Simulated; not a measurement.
# Simulated STM of Rh(100)-c(2x2)-I, top site

Aim: Tersoff-Hamann images and vacuum spectra of Rh(100)-c(2x2)-I, top site.

Main program and level: unnamed code; plane-wave DFT, PBE, built-in PAW, in the first sound run; inputs show where later runs differ.

## 1. Starting point

The cell holds 9 atoms: 8 Rh and 1 I. Cell: a = 3.800 Å, b = 3.800 Å, c = 25.566 Å, α = 90.0°, β = 90.0°, γ = 90.0°. Vacuum lies along c.

## 2. Relaxing the slab

The structure is relaxed first, because levels and dipoles at a surface follow the positions of the outer atoms.

input.yaml reads:

```yaml
crystal:
  lattice:
    - [3.8, 0.0, 0.0]
    - [0.0, 3.8, 0.0]
    - [0.0, 0.0, 25.5656489666]
  atoms:
    - { symbol: Rh, position: [0.0, 0.5, 0.3324773805] }
    - { symbol: Rh, position: [0.5, 0.0, 0.3324773805] }
    - { symbol: Rh, position: [0.0, 0.0, 0.4067958538] }
    - { symbol: Rh, position: [0.5, 0.5, 0.4067958538] }
    - { symbol: Rh, position: [0.0, 0.5, 0.4811143271] }
    - { symbol: Rh, position: [0.5, 0.0, 0.4811143271] }
    - { symbol: Rh, position: [0.0, 0.0, 0.5554328004] }
    - { symbol: Rh, position: [0.5, 0.5, 0.5554328004] }
    - { symbol: I, position: [0.0, 0.0, 0.6675226195] }
kpoints:
  mp_grid: { grid: [7, 7, 1] }
hamiltonian:
  xc: pbe
scf:
  occupations: { method: fermi_dirac, width: 0.1 }
  convergence: { dr2_threshold: 1.0e-08 }
efield:
  axis: 3
  dipole_correction: true
  ramp_position: 0.97
  ramp_width: 0.06
relax:
  f_tol: 0.015
  max_steps: 90
  constraints: [{ sites: [0, 1, 2, 3] }]
output:
  write_potential: true
  write_density: true
  volumetric_format: npy
```

Run with:

```
$ dft run input.yaml --threads 4 --pin off --max-ram 6144MiB --backend cpu --events-out ev --progress --plain --runs-dir out
```

Numbers of over 12 decimals in the logs are rounded to 6 here.

Log:

```text
Engine: dft, x86_64-unknown-linux-gnu
Pseudopotentials: kind: paw
Pseudopotential: Rh, paw, valence charge 17, recommended cutoff 420 eV (normal), Rh.paw
Pseudopotential: I, paw, valence charge 17, recommended cutoff 420 eV (normal), I.paw
Functional definition: PBE
  parameter kappa = 0.804
  parameter beta = 0.066725
  exchange = pbe_x(kappa = kappa, mu = beta*pi^2/3)
  correlation = pbe_c(beta = beta)
Crystal: 9 atoms, lattice volume = 369.168 Å³
Basis set: ecut = 420 eV, 7205 PW (Γ), exchange–correlation on 54×54×360 points (8 copies of the dense FFT grid, shifted against one another)
Bands: 92, of which v1, the nominal top of the filled ones, is band 77 counted from 1 (76 counted from 0)
Symmetry: 8 space group operations
Space group: P4mm (ITA 99), of the structure as read, at distance tolerance 7.2e-5 Å
k-points: 10 of 49
Non-local potential: Rh, projectors of the file, l = 0: 3, l = 1: 2, l = 2: 2, l = 3: 1
Non-local potential: I, projectors of the file, l = 0: 2, l = 1: 2, l = 2: 2, l = 3: 2
PAW form: soft (Blöchl's): semilocal exchange-correlation on the pseudo side does not see the compensation charge
PAW one-centre angular grid: Rh, 590 points (default); XC on 64 Gauss nodes
PAW one-centre angular grid: I, 590 points (default); XC on 64 Gauss nodes
Initial density: superposition of atomic densities (neutral atoms: chi_scale 0, normalization atom), corrected by the library's trained network
Initial wavefunctions: pseudopotential atomic-orbital guess
Functional: x = pbe(κ = 0.804, μ = 0.219515), c = pbe(β = 0.066725)
SCF iter   1: F=—  HF=-58732.738018 eV  |F-HF|=—  |Δ(HF+E_count)|=         —  Δρ=9.19e-3  dr2=5.76e0  ethr=1.77e-3  p=0.006 e·Å  D=2.96e-3 V/Å  ΔV_dip=-0.08 eV  dr2_dipole=2.56e0  V_vac-E_F(+/−)=4.79/4.87 eV  ⟨swp⟩=8.5  Hψ=4168  notcnv=0  defer=11
efield: sawtooth ramp at fractional position 0.9700 (set: `efield.ramp_position`, or a place that a band, a saddle search or an elastic batch's reference lends), width 0.0600; the density the first Hamiltonian is built on has a dipole p = 0.006 e·Å; the dipole correction subtracts the counter field D = 2.96e-3 V/Å, which shifts the + side's vacuum level by -0.08 eV against the − side's; the planar-averaged density in the ramp window peaks in size at 1.1e-5 e/Å³
preconditioner: auto → LDOS  [metal: Δε(μ)=0.050 eV  Ē_g=5.661 eV  σ=0.100 eV  W_gap=0.12  n_scr=82 (ndim 8)  ℏωp=17.2 eV  f_vac=0.547  D(μ)=15.30/eV (n_scr^D=134)  β→1.0]
SCF iter   2: F=—  HF=-58732.627008 eV  |F-HF|=—  |Δ(HF+E_count)|=   1.11e-1  Δρ=5.08e-3  dr2=4.95e-1  ethr=1.77e-3  p=-0.024 e·Å  D=-1.20e-2 V/Å  ΔV_dip=0.31 eV  dr2_dipole=2.19e-1  V_vac-E_F(+/−)=5.40/5.09 eV  ⟨swp⟩=2.2  Hψ=1117  notcnv=0  defer=17
SCF iter   3: F=—  HF=-58732.611841 eV  |F-HF|=—  |Δ(HF+E_count)|=   1.52e-2  Δρ=1.45e-3  dr2=2.92e-2  ethr=3.24e-4  p=-0.016 e·Å  D=-7.85e-3 V/Å  ΔV_dip=0.20 eV  dr2_dipole=7.18e-3  V_vac-E_F(+/−)=5.25/5.05 eV  ⟨swp⟩=2.0  Hψ=1023  notcnv=0  defer=18
SCF iter   4: F=—  HF=-58732.609687 eV  |F-HF|=—  |Δ(HF+E_count)|=   2.15e-3  Δρ=2.44e-4  dr2=7.66e-4  ethr=1.91e-5  p=-0.015 e·Å  D=-7.57e-3 V/Å  ΔV_dip=0.19 eV  dr2_dipole=6.62e-6  V_vac-E_F(+/−)=5.28/5.08 eV  ⟨swp⟩=1.9  Hψ=1326  notcnv=0  defer=18
SCF iter   5: F=—  HF=-58732.609850 eV  |F-HF|=—  |Δ(HF+E_count)|=   1.63e-4  Δρ=1.80e-4  dr2=1.44e-4  ethr=5.01e-7  p=-0.015 e·Å  D=-7.53e-3 V/Å  ΔV_dip=0.19 eV  dr2_dipole=1.95e-5  V_vac-E_F(+/−)=5.29/5.10 eV  ⟨swp⟩=2.2  Hψ=1494  notcnv=0  defer=18
SCF iter   6: F=—  HF=-58732.609851 eV  |F-HF|=—  |Δ(HF+E_count)|=   1.19e-6  Δρ=5.14e-5  dr2=2.83e-5  ethr=9.41e-8  p=-0.015 e·Å  D=-7.35e-3 V/Å  ΔV_dip=0.19 eV  dr2_dipole=1.24e-5  V_vac-E_F(+/−)=5.29/5.10 eV  ⟨swp⟩=2.0  Hψ=1347  notcnv=0  defer=18
SCF iter   7: F=—  HF=-58732.609854 eV  |F-HF|=—  |Δ(HF+E_count)|=   2.62e-6  Δρ=1.54e-5  dr2=2.25e-6  ethr=1.85e-8  p=-0.015 e·Å  D=-7.26e-3 V/Å  ΔV_dip=0.19 eV  dr2_dipole=2.96e-8  V_vac-E_F(+/−)=5.29/5.11 eV  ⟨swp⟩=2.1  Hψ=1286  notcnv=0  defer=18
SCF iter   8: F=—  HF=-58732.608878 eV  |F-HF|=—  |Δ(HF+E_count)|=   9.76e-4  Δρ=7.29e-6  dr2=5.40e-7  ethr=1.47e-9  p=-0.015 e·Å  D=-7.24e-3 V/Å  ΔV_dip=0.19 eV  dr2_dipole=8.72e-8  V_vac-E_F(+/−)=5.29/5.11 eV  ⟨swp⟩=2.0  Hψ=1352  notcnv=0  defer=17
SCF iter   9: F=—  HF=-58732.608878 eV  |F-HF|=—  |Δ(HF+E_count)|=   3.17e-7  Δρ=2.71e-6  dr2=1.12e-7  ethr=3.53e-10  p=-0.015 e·Å  D=-7.22e-3 V/Å  ΔV_dip=0.18 eV  dr2_dipole=1.55e-8  V_vac-E_F(+/−)=5.29/5.11 eV  ⟨swp⟩=2.0  Hψ=1190  notcnv=0  defer=17
SCF iter  10: F=-58732.608878 eV  HF=-58732.608878 eV  |F-HF|=1.35e-8  |Δ(HF+E_count)|=   1.34e-7  Δρ=9.71e-7  dr2=9.98e-9  ethr=6.54e-12  p=-0.015 e·Å  D=-7.22e-3 V/Å  ΔV_dip=0.18 eV  dr2_dipole=1.80e-9  V_vac-E_F(+/−)=5.29/5.11 eV  ⟨swp⟩=8.7  Hψ=6597  notcnv=0
SCF 1 converged in 10 iterations: F = -58732.608878 eV  dr2 = 9.98e-9
  greatest PAW one-centre occupation: 1.000 electrons in one spin orbital (limit 2), on the Rh atom at site 5 (counted from 0), in its partial waves of l = 0
relax step   1: F+E_penalty+E_count = -58732.60887836 eV  Δ(F+E_penalty+E_count) = +0.000e0 eV  max|allowed force component| = 1.384e0 eV/Å  Δτ_max = 0.0000 Å  (10 SCF iters, accepted)
Initial density: handed on by an earlier stage of this run
Initial wavefunctions: those handed on with the density
iter 1 solved again at ethr=3.20e-4 eV; its pass at ethr=3.10e-3 eV (dr2=4.89e-1 eV) is discarded
SCF iter   1: F=—  HF=-58732.881049 eV  |F-HF|=—  |Δ(HF+E_count)|=         —  Δρ=5.14e-3  dr2=4.38e-1  ethr=3.20e-4  p=-0.015 e·Å  D=-7.22e-3 V/Å  ΔV_dip=0.18 eV  dr2_dipole=2.01e-1  V_vac-E_F(+/−)=5.27/5.09 eV  ⟨swp⟩=1.2  Hψ=2995  notcnv=0  defer=20
efield: sawtooth ramp at fractional position 0.9700 (set: `efield.ramp_position`, or a place that a band, a saddle search or an elastic batch's reference lends), width 0.0600; the density the first Hamiltonian is built on has a dipole p = -0.015 e·Å; the dipole correction subtracts the counter field D = -7.22e-3 V/Å, which shifts the + side's vacuum level by +0.18 eV against the − side's; the planar-averaged density in the ramp window peaks in size at 1.9e-6 e/Å³
preconditioner: auto → LDOS  [metal: Δε(μ)=0.012 eV  Ē_g=5.761 eV  σ=0.100 eV  W_gap=0.03  n_scr=82 (ndim 8)  ℏωp=17.2 eV  f_vac=0.553  D(μ)=15.56/eV (n_scr^D=142)  β→1.0]
SCF iter   2: F=—  HF=-58732.867855 eV  |F-HF|=—  |Δ(HF+E_count)|=   1.32e-2  Δρ=2.40e-3  dr2=2.94e-2  ethr=2.86e-4  p=0.004 e·Å  D=2.09e-3 V/Å  ΔV_dip=-0.05 eV  dr2_dipole=8.30e-4  V_vac-E_F(+/−)=5.06/5.12 eV  ⟨swp⟩=2.4  Hψ=1222  notcnv=0  defer=20
[...]
SCF iter   8: F=—  HF=-58732.860243 eV  |F-HF|=—  |Δ(HF+E_count)|=   1.10e-5  Δρ=1.68e-5  dr2=1.51e-6  ethr=1.03e-8  p=0.028 e·Å  D=1.36e-2 V/Å  ΔV_dip=-0.35 eV  dr2_dipole=3.00e-8  V_vac-E_F(+/−)=4.77/5.11 eV  ⟨swp⟩=1.8  Hψ=1060  notcnv=0  defer=21
SCF iter   9: F=—  HF=-58732.859287 eV  |F-HF|=—  |Δ(HF+E_count)|=   9.55e-4  Δρ=4.59e-6  dr2=1.40e-7  ethr=9.89e-10  p=0.028 e·Å  D=1.36e-2 V/Å  ΔV_dip=-0.35 eV  dr2_dipole=1.21e-9  V_vac-E_F(+/−)=4.77/5.11 eV  ⟨swp⟩=2.0  Hψ=1309  notcnv=0  defer=20
SCF iter  10: F=—  HF=-58732.859287 eV  |F-HF|=—  |Δ(HF+E_count)|=   1.83e-7  Δρ=1.74e-6  dr2=2.32e-8  ethr=9.14e-11  p=0.028 e·Å  D=1.36e-2 V/Å  ΔV_dip=-0.35 eV  dr2_dipole=1.44e-9  V_vac-E_F(+/−)=4.77/5.11 eV  ⟨swp⟩=2.1  Hψ=1336  notcnv=0  defer=20
SCF iter  11: F=-58732.859287 eV  HF=-58732.859287 eV  |F-HF|=6.58e-9  |Δ(HF+E_count)|=   3.30e-8  Δρ=7.37e-7  dr2=4.18e-9  ethr=6.54e-12  p=0.028 e·Å  D=1.36e-2 V/Å  ΔV_dip=-0.35 eV  dr2_dipole=4.11e-11  V_vac-E_F(+/−)=4.77/5.11 eV  ⟨swp⟩=9.4  Hψ=6186  notcnv=0
SCF 3 converged in 11 iterations: F = -58732.859287 eV  dr2 = 4.18e-9
relax step   3: F+E_penalty+E_count = -58732.85928749 eV  Δ(F+E_penalty+E_count) = +1.763e-3 eV  max|allowed force component| = 1.285e0 eV/Å  Δτ_max = 0.1993 Å  (11 SCF iters, rejected (line search))
[...]
relax step   4: F+E_penalty+E_count = -58732.92052507 eV  Δ(F+E_penalty+E_count) = -5.948e-2 eV  max|allowed force component| = 2.228e-1 eV/Å  Δτ_max = 0.0969 Å  (10 SCF iters, accepted)
[...]
relax step   5: F+E_penalty+E_count = -58732.92351379 eV  Δ(F+E_penalty+E_count) = -2.989e-3 eV  max|allowed force component| = 1.808e-2 eV/Å  Δτ_max = 0.0234 Å  (9 SCF iters, accepted)
SCF iter   1: F=—  HF=-58732.924458 eV  |F-HF|=—  |Δ(HF+E_count)|=         —  Δρ=1.53e-4  dr2=1.86e-4  ethr=2.04e-6  p=0.017 e·Å  D=8.48e-3 V/Å  ΔV_dip=-0.22 eV  dr2_dipole=3.33e-5  V_vac-E_F(+/−)=4.90/5.11 eV  ⟨swp⟩=2.0  Hψ=1500  notcnv=0  defer=19
efield: sawtooth ramp at fractional position 0.9700 (set: `efield.ramp_position`, or a place that a band, a saddle search or an elastic batch's reference lends), width 0.0600; the density the first Hamiltonian is built on has a dipole p = 0.017 e·Å; the dipole correction subtracts the counter field D = 8.48e-3 V/Å, which shifts the + side's vacuum level by -0.22 eV against the − side's; the planar-averaged density in the ramp window peaks in size at 1.0e-5 e/Å³
preconditioner: auto → LDOS  [metal: Δε(μ)=0.019 eV  Ē_g=5.785 eV  σ=0.100 eV  W_gap=0.05  n_scr=82 (ndim 8)  ℏωp=17.2 eV  f_vac=0.558  D(μ)=15.64/eV (n_scr^D=150)  β→1.0]
SCF iter   2: F=—  HF=-58732.924464 eV  |F-HF|=—  |Δ(HF+E_count)|=   6.66e-6  Δρ=5.44e-5  dr2=1.56e-5  ethr=1.22e-7  p=0.017 e·Å  D=8.46e-3 V/Å  ΔV_dip=-0.22 eV  dr2_dipole=7.99e-7  V_vac-E_F(+/−)=4.90/5.11 eV  ⟨swp⟩=2.0  Hψ=1296  notcnv=0  defer=19
SCF iter   3: F=—  HF=-58732.924487 eV  |F-HF|=—  |Δ(HF+E_count)|=   2.28e-5  Δρ=4.35e-5  dr2=9.18e-6  ethr=1.02e-8  p=0.017 e·Å  D=8.44e-3 V/Å  ΔV_dip=-0.22 eV  dr2_dipole=8.02e-7  V_vac-E_F(+/−)=4.90/5.11 eV  ⟨swp⟩=2.7  Hψ=1792  notcnv=0  defer=19
SCF iter   4: F=—  HF=-58732.923526 eV  |F-HF|=—  |Δ(HF+E_count)|=   9.62e-4  Δρ=9.77e-6  dr2=4.81e-7  ethr=6.00e-9  p=0.017 e·Å  D=8.44e-3 V/Å  ΔV_dip=-0.22 eV  dr2_dipole=1.07e-8  V_vac-E_F(+/−)=4.90/5.11 eV  ⟨swp⟩=2.3  Hψ=1285  notcnv=0  defer=19
SCF iter   5: F=—  HF=-58732.923526 eV  |F-HF|=—  |Δ(HF+E_count)|=   1.49e-7  Δρ=3.93e-6  dr2=1.22e-7  ethr=3.14e-10  p=0.017 e·Å  D=8.44e-3 V/Å  ΔV_dip=-0.22 eV  dr2_dipole=4.79e-9  V_vac-E_F(+/−)=4.90/5.11 eV  ⟨swp⟩=2.5  Hψ=1637  notcnv=0  defer=19
SCF iter   6: F=—  HF=-58732.923526 eV  |F-HF|=—  |Δ(HF+E_count)|=   1.48e-7  Δρ=1.29e-6  dr2=1.26e-8  ethr=7.95e-11  p=0.017 e·Å  D=8.43e-3 V/Å  ΔV_dip=-0.22 eV  dr2_dipole=4.06e-10  V_vac-E_F(+/−)=4.90/5.11 eV  ⟨swp⟩=1.6  Hψ=1116  notcnv=0  defer=19
SCF iter   7: F=-58732.923526 eV  HF=-58732.923526 eV  |F-HF|=6.83e-9  |Δ(HF+E_count)|=   2.16e-8  Δρ=3.62e-7  dr2=6.79e-10  ethr=6.54e-12  p=0.017 e·Å  D=8.43e-3 V/Å  ΔV_dip=-0.22 eV  dr2_dipole=1.43e-11  V_vac-E_F(+/−)=4.90/5.11 eV  ⟨swp⟩=9.2  Hψ=6105  notcnv=0
SCF 6 converged in 7 iterations: F = -58732.923526 eV  dr2 = 6.79e-10
relax step   6: F+E_penalty+E_count = -58732.92352599 eV  Δ(F+E_penalty+E_count) = -1.220e-5 eV  max|allowed force component| = 3.631e-3 eV/Å  Δτ_max = 0.0027 Å  (7 SCF iters, accepted)
NSCF: frozen V_eff on 10 k-points
the band table was solved once a step of the walk had ended and its energy, with any forces and stress, was formed, with the checks that follow a solve (4779 applications of the Hamiltonian). They found nothing against the state; the energy, forces and stress were not computed again (output.eigenvalues in the input reference)
SCF converged after 7 iterations
Free energy (F): -58732.923526 eV
Harris-Foulkes:  -58732.923526 eV  (|F-HF|=6.83e-9)
Internal energy: -58732.416339 eV  (E = F + TS)
E sigma→0 (E₀):  -58732.669932 eV
Entropy (-TS):   -0.507187 eV (-56.354 meV/atom)
Fermi energy:    4.353769 eV
Dipole field:    D = 0.008428 V/Å  (p = 0.017194 e·Å, saw-weighted, corrected)
Work function:   Φ+ = 4.8986 eV   Φ− = 5.1141 eV
Levels:          The Fermi level and band energies are counted from a zero that moves with the ramp; work functions are not
--- Per-component energies (eV) ---
  E_band       = -3505.592352
  E_kinetic    = 4768.856307
  E_local      = -273680.992437  (includes V_loc(G=0)·N_el)
  E_nonlocal   = 2753.657829
  E_hartree    = 133794.180335
  E_xc         = -1896.477610
  E_vxc        = -2347.703963  (∫ρ·V_xc dr)
  E_paw        = -33513.907775  (= ΣΔE_a)
  E_vpaw       = -2588.838673  (= ΣTr[D̂ρ^β])
  E_aug_tail   = 0.006839  (compensation charges beyond the density's cutoff)
  E_efield     = 0.000072  (sawtooth field / dipole correction)
  E_vefield    = 1.055257  (∫n·V_field dr)
  E_ewald      = 109042.260100
  E_smearing   = -0.507187  (= −TS)
  E_closure    = -0.000000  (closes the sum)
  Σ components = -58732.923526   (vs F -58732.923526, Δ=0.00e0)
--- Forces (eV/Å), atoms counted from 1 ---
  atom   1  Rh     0.00000000     0.00000000     0.28713348
  atom   2  Rh     0.00000000     0.00000000     0.28713348
  atom   3  Rh    -0.00000000     0.00000000    -0.36027594
  atom   4  Rh    -0.00000000    -0.00000000    -0.22146705
  atom   5  Rh     0.00000000     0.00000000     0.00056145
  atom   6  Rh    -0.00000000    -0.00000000     0.00056145
  atom   7  Rh     0.00000000    -0.00000000     0.00363132
  atom   8  Rh     0.00000000    -0.00000000     0.00330749
  atom   9  I     -0.00000000     0.00000000    -0.00059563
  max |Σ_I F_I| component: 9.95e-6 eV/Å
--- Band table (eV; the first three rows and the last of 10) ---
  k-point 0: bands = [... 73 lower, 4.5911, 4.5911, 4.6247, 4.7649, 4.9637, 5.0638, 5.0638, 5.3184, ... 11 higher]
  k-point 1: bands = [... 73 lower, 4.3913, 4.4920, 4.5482, 4.6836, 4.7353, 4.8035, 5.0250, 5.0497, ... 11 higher]
  k-point 2: bands = [... 73 lower, 3.9498, 4.0176, 4.2106, 4.2710, 4.3699, 4.3999, 4.6147, 4.8281, ... 11 higher]
  k-point 9: bands = [... 73 lower, 4.2713, 4.2922, 4.3659, 4.4651, 4.6071, 4.6688, 4.8339, 4.8949, ... 11 higher]
--- Relaxed structure (6 steps of the walk, 5 accepted, 0 SCFs on fresh bases) ---
  F+E_penalty+E_count = -58732.92352599 eV   max|allowed force component| = 3.631e-3 eV/Å
  atoms:
    - { symbol: Rh, position: [0.0, 0.500000, 0.3324773805] }
    - { symbol: Rh, position: [0.500000, 0.0, 0.3324773805] }
    - { symbol: Rh, position: [0.0, 0.0, 0.406796] }
    - { symbol: Rh, position: [0.500000, 0.500000, 0.406796] }
    - { symbol: Rh, position: [1.979437066416677e-18, 0.500000, 0.482629] }
    - { symbol: Rh, position: [0.500000, 0.0, 0.482629] }
    - { symbol: Rh, position: [1.5457581152524091e-18, 0.0, 0.556615] }
    - { symbol: Rh, position: [0.500000, 0.500000, 0.555719] }
    - { symbol: I, position: [-1.5310879526672895e-17, 0, 0.655809] }
```

Elapsed: 39 s, on 4 threads of AMD EPYC 7B13 (Zen 3), shared host; peak memory 1.1 GiB; 2.5 min of CPU time.

The steps of the relaxation:

| step | energy less that of the first step (eV) | largest force component (eV/Å) |
| --- | --- | --- |
| 1 | 0.0000 | 1.3840 |
| 2 | -0.2522 | 0.9228 |
| 3 | -0.2504 | 1.2854 |
| 4 | -0.3116 | 0.2228 |
| 5 | -0.3146 | 0.0181 |
| 6 | -0.3146 | 0.0036 |

Relaxation step 3 was tried and not accepted.

The run keeps the 8 symmetry operations that it works with, so distortions that break them were not tested.

The atoms that moved most (Å):

| atom | dx | dy | dz | length |
| --- | --- | --- | --- | --- |
| I9 | 0.000 | 0.000 | -0.299 | 0.299 |
| Rh6 | 0.000 | 0.000 | 0.039 | 0.039 |
| Rh5 | 0.000 | 0.000 | 0.039 | 0.039 |
| Rh7 | 0.000 | 0.000 | 0.030 | 0.030 |
| Rh8 | 0.000 | 0.000 | 0.007 | 0.007 |

Numbers from this step:

- energy at zero smearing: -58732.6699 eV
- work function, upper face: 4.899 eV
- work function, lower face: 5.114 eV
- dipole along the normal: 0.01719 e·Å
- step between the vacuum levels: -0.2155 eV

The relaxation took 6 steps and lowered the energy by 0.31 eV; the largest force on the free atoms ends at 0.0036 eV/Å.

The work function of the upper face is 4.90 eV.

(Continued in part 2 of 3.)

[Logs are printed without paths, hosts, clocks, repeated set-up lines and the standing remarks that a program may print on its own settings, such as how far it seeks lower states.]

[Hosts, paths, dates, database ids (printed as entryN), source tags and the programs' standing remarks are cut or masked in the printed files.]
